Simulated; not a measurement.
# Simulated STM of Ni(110) with every third atom of each close-packed row removed, part 3 of 3

Aim: Tersoff-Hamann images and vacuum spectra of Ni(110) with every third atom of each close-packed row removed.

Plane-wave DFT, PBE-D3(BJ), built-in PAW (the session's first sound run).

So far, work function, upper face (eV): step 2 (relaxing the slab, PBE D3(BJ)) 4.46; step 3 (images and spectra, PBE D3(BJ)) 4.46; step 4 (another functional: hamiltonian.xc = "rpbe") 4.29; step 5 (another functional: hamiltonian.xc = "r2scan") 4.43.

### Step 7. Varying the input

Another changed input: it repeats the earlier run that gave the images with basis.ecutwfc to 400 eV and scf.convergence.dr2_threshold from 1e-09 to 1e-08; its output block differs too.

Contents of input.yaml:

```yaml
crystal:
  lattice:
    - [3.52, 0.0, 0.0]
    - [0.0, 7.4670476093, 0.0]
    - [0.0, 0.0, 21.9780317396]
  atoms:
    - { symbol: Ni, position: [0.0, 1.7e-09, 0.3867498282], spin: 0.7 }
    - { symbol: Ni, position: [0.0, 0.3333333317, 0.3867498282], spin: 0.7 }
    - { symbol: Ni, position: [0.0, 0.6666666667, 0.3867498282], spin: 0.7 }
    - { symbol: Ni, position: [0.5, 0.1666666667, 0.4433749141], spin: 0.7 }
    - { symbol: Ni, position: [0.5, 0.5000000017, 0.4433749141], spin: 0.7 }
    - { symbol: Ni, position: [0.5, 0.8333333317, 0.4433749141], spin: 0.7 }
    - { symbol: Ni, position: [0.0, -0.0016370614, 0.4974990542], spin: 0.7 }
    - { symbol: Ni, position: [0.0, 0.3349703948, 0.4974990542], spin: 0.7 }
    - { symbol: Ni, position: [0.0, 0.6666666667, 0.5005356756], spin: 0.7 }
    - { symbol: Ni, position: [0.5, 0.1666666667, 0.5561528876], spin: 0.7 }
    - { symbol: Ni, position: [0.5, 0.5015453676, 0.5552853696], spin: 0.7 }
    - { symbol: Ni, position: [0.5, 0.8317879657, 0.5552853696], spin: 0.7 }
    - { symbol: Ni, position: [0.0, 0.0024470241, 0.6048822674], spin: 0.7 }
    - { symbol: Ni, position: [0.0, 0.3308863092, 0.6048822674], spin: 0.7 }
magnetization:
  spin_polarized: true
kpoints:
  mp_grid: { grid: [18, 8, 1] }
hamiltonian:
  xc: pbe
  dispersion: d3bj
scf:
  occupations: { method: fermi_dirac, width: 0.05 }
  convergence: { dr2_threshold: 1.0e-08 }
  n_extra_bands: 28
efield:
  axis: 3
  dipole_correction: true
  ramp_position: 0.97
  ramp_width: 0.06
output:
  band_densities: [{ e_range: [-1.0, 0] }, { e_range: [0, 1.0] }]
  write_potential: true
  write_density: true
  volumetric_format: npy
basis:
  ecutwfc: "400 eV"
```

The run is started by

```sh
> dft run input.yaml --threads 4 --pin off --max-ram 12288MiB --backend cpu --events-out ev --progress --plain --runs-dir out
```

Wall time 11 min (4 threads of Arm Neoverse V2, shared host); peak memory 7.9 GiB.

This step gave:

```yaml
energy_at_zero_smearing: -81752.0852 eV
total_moment: 10.06 μB
work_function_upper_face: 4.463 eV
dipole_along_the_normal: 0.002487 e·Å
decay_constant_at_minus_1_v: 1.172 Å⁻¹
decay_constant_at_plus_1_v: 1.091 Å⁻¹
```

Tip height over the top atom over a1 and a2. Constant current at the density 2.082e-04 e/Å^3, sample bias -1 V.

Ten even steps from '0' (2.46 Å) to '9' (3.24 Å):
```
888888877777777777888888
888877777666666677777888
777766666555555566666777
665555554444444445555556
444444333333333333344444
222222222211111222222222
111111100000000000111111
000000000000000000000000
000000000000000000000000
111111111111111111111111
333333222222222222233333
555444444333333344444455
666665555554445555556666
777777666665556666677777
888887777766666777778888
999888887777777778888899
999998888877777888889999
999999888887778888899999
999999988887778888999999
999999988887778888999999
999999988887778888999999
999999988887778888999999
999999988887778888999999
999999888877777888899999
999998888777777788889999
```
Columns: a1 from 0 to 0.958; rows upwards: a2 from 0 to 0.96.

Tip height over the top atom over a1 and a2. Constant current at the density 2.202e-04 e/Å^3, sample bias -1 V, tip polarisation 0.4 along the up spin.

Values in Å, 12 rows by 16 columns, each cell a mean:
```
3.13 3.13 3.11 3.09 3.06 3.03 3.00 2.99 2.98 2.99 3.01 3.04 3.07 3.10 3.12 3.13
2.97 2.96 2.94 2.92 2.89 2.87 2.84 2.82 2.82 2.83 2.85 2.87 2.91 2.93 2.95 2.96
2.71 2.71 2.69 2.67 2.65 2.63 2.61 2.60 2.59 2.60 2.62 2.64 2.66 2.68 2.70 2.71
2.49 2.48 2.47 2.46 2.45 2.44 2.43 2.42 2.42 2.42 2.43 2.44 2.46 2.47 2.48 2.48
2.57 2.57 2.56 2.54 2.53 2.51 2.49 2.49 2.48 2.49 2.50 2.51 2.53 2.55 2.56 2.57
2.84 2.84 2.82 2.80 2.77 2.75 2.72 2.71 2.71 2.71 2.73 2.76 2.79 2.81 2.83 2.84
3.06 3.05 3.03 3.01 2.98 2.96 2.93 2.91 2.91 2.91 2.94 2.96 3.00 3.02 3.04 3.05
3.18 3.18 3.16 3.14 3.11 3.08 3.05 3.03 3.03 3.04 3.06 3.09 3.12 3.14 3.17 3.18
3.23 3.23 3.21 3.19 3.16 3.13 3.10 3.08 3.07 3.08 3.11 3.14 3.17 3.20 3.22 3.23
3.24 3.24 3.22 3.20 3.17 3.14 3.11 3.09 3.08 3.09 3.12 3.15 3.18 3.21 3.23 3.24
3.24 3.24 3.22 3.20 3.17 3.14 3.11 3.09 3.08 3.09 3.12 3.14 3.18 3.20 3.23 3.24
3.22 3.21 3.19 3.17 3.14 3.11 3.08 3.07 3.06 3.07 3.09 3.12 3.16 3.18 3.20 3.21
```
Columns: a1 from 0 to 0.958; rows upwards: a2 from 0 to 0.96.

Tip height over the top atom over a1 and a2. Constant current at the density 2.771e-04 e/Å^3, sample bias +1 V.

Values in Å, 12 rows by 16 columns, each cell a mean:
```
3.14 3.13 3.12 3.10 3.07 3.05 3.02 3.01 3.01 3.01 3.03 3.06 3.09 3.11 3.13 3.14
2.98 2.98 2.96 2.95 2.92 2.90 2.88 2.86 2.86 2.87 2.89 2.90 2.93 2.95 2.97 2.98
2.74 2.73 2.72 2.71 2.69 2.68 2.66 2.66 2.65 2.66 2.67 2.68 2.70 2.71 2.73 2.73
2.54 2.54 2.53 2.53 2.52 2.51 2.50 2.50 2.50 2.50 2.51 2.51 2.52 2.53 2.53 2.54
2.61 2.61 2.60 2.59 2.58 2.57 2.56 2.56 2.56 2.56 2.57 2.58 2.59 2.60 2.61 2.61
2.86 2.86 2.84 2.83 2.81 2.79 2.77 2.76 2.76 2.76 2.78 2.79 2.82 2.83 2.85 2.86
3.07 3.06 3.05 3.03 3.01 2.98 2.96 2.95 2.94 2.95 2.97 2.99 3.02 3.04 3.06 3.07
3.18 3.18 3.16 3.14 3.11 3.09 3.06 3.05 3.04 3.05 3.07 3.09 3.12 3.15 3.17 3.18
3.21 3.21 3.19 3.17 3.14 3.12 3.09 3.07 3.07 3.08 3.10 3.12 3.15 3.18 3.20 3.21
3.21 3.20 3.18 3.17 3.14 3.11 3.08 3.07 3.06 3.07 3.09 3.12 3.15 3.17 3.19 3.20
3.21 3.20 3.19 3.17 3.14 3.11 3.09 3.07 3.07 3.07 3.10 3.12 3.15 3.17 3.20 3.21
3.21 3.20 3.18 3.17 3.14 3.11 3.09 3.07 3.07 3.07 3.10 3.12 3.15 3.17 3.19 3.20
```
Columns: a1 from 0 to 0.958; rows upwards: a2 from 0 to 0.96.

Tip height over the top atom over a1 and a2. Constant current at the density 2.367e-04 e/Å^3, sample bias +1 V, tip polarisation 0.4 along the up spin.

Ten even steps from '_' (2.54 Å) to '@' (3.20 Å):
```
@@@@@@@@@@%%%%%%%%##############%%%%%%%%@@@@@@@@
%%%%%%%%%%%%##########################%%%%%%%%%%
############**************************##########
**********++++++++++==========++++++++++********
==============----------------------============
::::::::::::::::::::::......::::::::::::::::::::
............__________________________..........
________________________________________________
________________________________________________
................................................
------------::::::::::::::::::::::::::----------
++++++++==============------==============++++++
**************++++++++++++++++++++++************
%%%%%%##########******************##########%%%%
@@@@%%%%%%%%%%######################%%%%%%%%%%@@
@@@@@@@@@@@@%%%%%%%%##########%%%%%%%%@@@@@@@@@@
@@@@@@@@@@@@@@%%%%%%%%%%%%%%%%%%%%%%@@@@@@@@@@@@
@@@@@@@@@@@@@@%%%%%%%%%%%%%%%%%%%%%%@@@@@@@@@@@@
@@@@@@@@@@@@@@%%%%%%%%######%%%%%%%%@@@@@@@@@@@@
@@@@@@@@@@@@%%%%%%%%##########%%%%%%%%@@@@@@@@@@
@@@@@@@@@@@@%%%%%%%%##########%%%%%%%%@@@@@@@@@@
@@@@@@@@@@@@%%%%%%%%%%######%%%%%%%%%%@@@@@@@@@@
@@@@@@@@@@@@@@%%%%%%%%%%##%%%%%%%%%%@@@@@@@@@@@@
@@@@@@@@@@@@@@%%%%%%%%%%%%%%%%%%%%%%@@@@@@@@@@@@
@@@@@@@@@@@@@@%%%%%%%%######%%%%%%%%@@@@@@@@@@@@
```
Columns: a1 from 0 to 0.958; rows upwards: a2 from 0 to 0.96.

```csv
quantity,this run,earlier run,difference
"work function, upper face (eV)",4.463,4.463,-2.2e-5
dipole along the normal (e·Å),0.002487,0.002433,5.4e-5
total moment (μB),10.06,10.06,-6.9e-4
decay constant at -1 V (Å⁻¹),1.172,1.173,-7.7e-5
"corrugation at -1 V, setpoint from 3 Å (Å)",0.7847,0.7844,3.1e-4
"corrugation at -1 V, setpoint from 3 Å, polarised tip (Å)",0.8531,0.8528,3.0e-4
decay constant at +1 V (Å⁻¹),1.091,1.091,-5.5e-5
"corrugation at +1 V, setpoint from 3 Å (Å)",0.7360,0.7354,5.8e-4
```

What moves beyond 0.01 in its unit (for the dipole 0.5 % and 5e-5 e·Å, for corrugations under 0.1 Å a tenth of their size): dipole along the normal (+5.42e-05 e·Å).

### Step 8. Results

```yaml
work_function: 4.46 eV
filled_states_sample_bias_minus_0p3_v_setpoint_the_mean_density_at_3_a: corrugation 0.89 Å, highest 1.2 Å off the nearest upper atom (Ni)
filled_states_sample_bias_minus_0p3_v_setpoint_the_mean_density_at_4p5_a: corrugation 0.64 Å, highest 1.2 Å off the nearest upper atom (Ni)
filled_states_sample_bias_minus_1_v_setpoint_the_mean_density_at_3_a: corrugation 0.78 Å, highest 1.2 Å off the nearest upper atom (Ni)
filled_states_sample_bias_minus_1_v_setpoint_the_mean_density_at_4p5_a: corrugation 0.53 Å, highest 1.2 Å off the nearest upper atom (Ni)
filled_states_sample_bias_minus_2_v_setpoint_the_mean_density_at_3_a: corrugation 0.71 Å, highest 1.2 Å off the nearest upper atom (Ni)
filled_states_sample_bias_minus_2_v_setpoint_the_mean_density_at_4p5_a: corrugation 0.50 Å, highest 1.2 Å off the nearest upper atom (Ni)
empty_states_sample_bias_plus_0p3_v_setpoint_the_mean_density_at_3_a: corrugation 0.72 Å, highest over Ni
empty_states_sample_bias_plus_0p3_v_setpoint_the_mean_density_at_4p5_a: corrugation 0.40 Å, highest 1.2 Å off the nearest upper atom (Ni)
empty_states_sample_bias_plus_1_v_setpoint_the_mean_density_at_3_a: corrugation 0.74 Å, highest over Ni
empty_states_sample_bias_plus_1_v_setpoint_the_mean_density_at_4p5_a: corrugation 0.47 Å, highest 1.2 Å off the nearest upper atom (Ni)
empty_states_sample_bias_plus_2_v_setpoint_the_mean_density_at_3_a: corrugation 0.92 Å, highest 1.2 Å off the nearest upper atom (Ni)
empty_states_sample_bias_plus_2_v_setpoint_the_mean_density_at_4p5_a: corrugation 0.58 Å, highest 1.2 Å off the nearest upper atom (Ni)
```

**Reading.** The bright spots lie over a site between the upper atoms in the filled states and over Ni or, by bias and height, over a site between the upper atoms in the empty states, with corrugations from 0.40 to 0.92 Å. Between 3 and 5 Å the density falls as exp(−2κz) with κ from 0.92 to 1.20 Å⁻¹, so the current drops by a factor of 6.3 to 11 per ångström. A spin-polarised tip changes the corrugation; over all biases run the largest change is from 0.72 to 0.64 Å. The Tersoff-Hamann model takes an s-wave tip and leaves out forces between tip and sample. The in-plane cell was held at the value typed in, not relaxed. The magnetic order is the one reached from the typed start; other orders were not compared.

[Logs are printed without paths, hosts, clocks, repeated set-up lines and the standing remarks that a program may print on its own settings, such as how far it seeks lower states.]

[Hosts, paths, dates, database ids (printed as entryN), source tags and the programs' standing remarks are cut or masked in the printed files.]
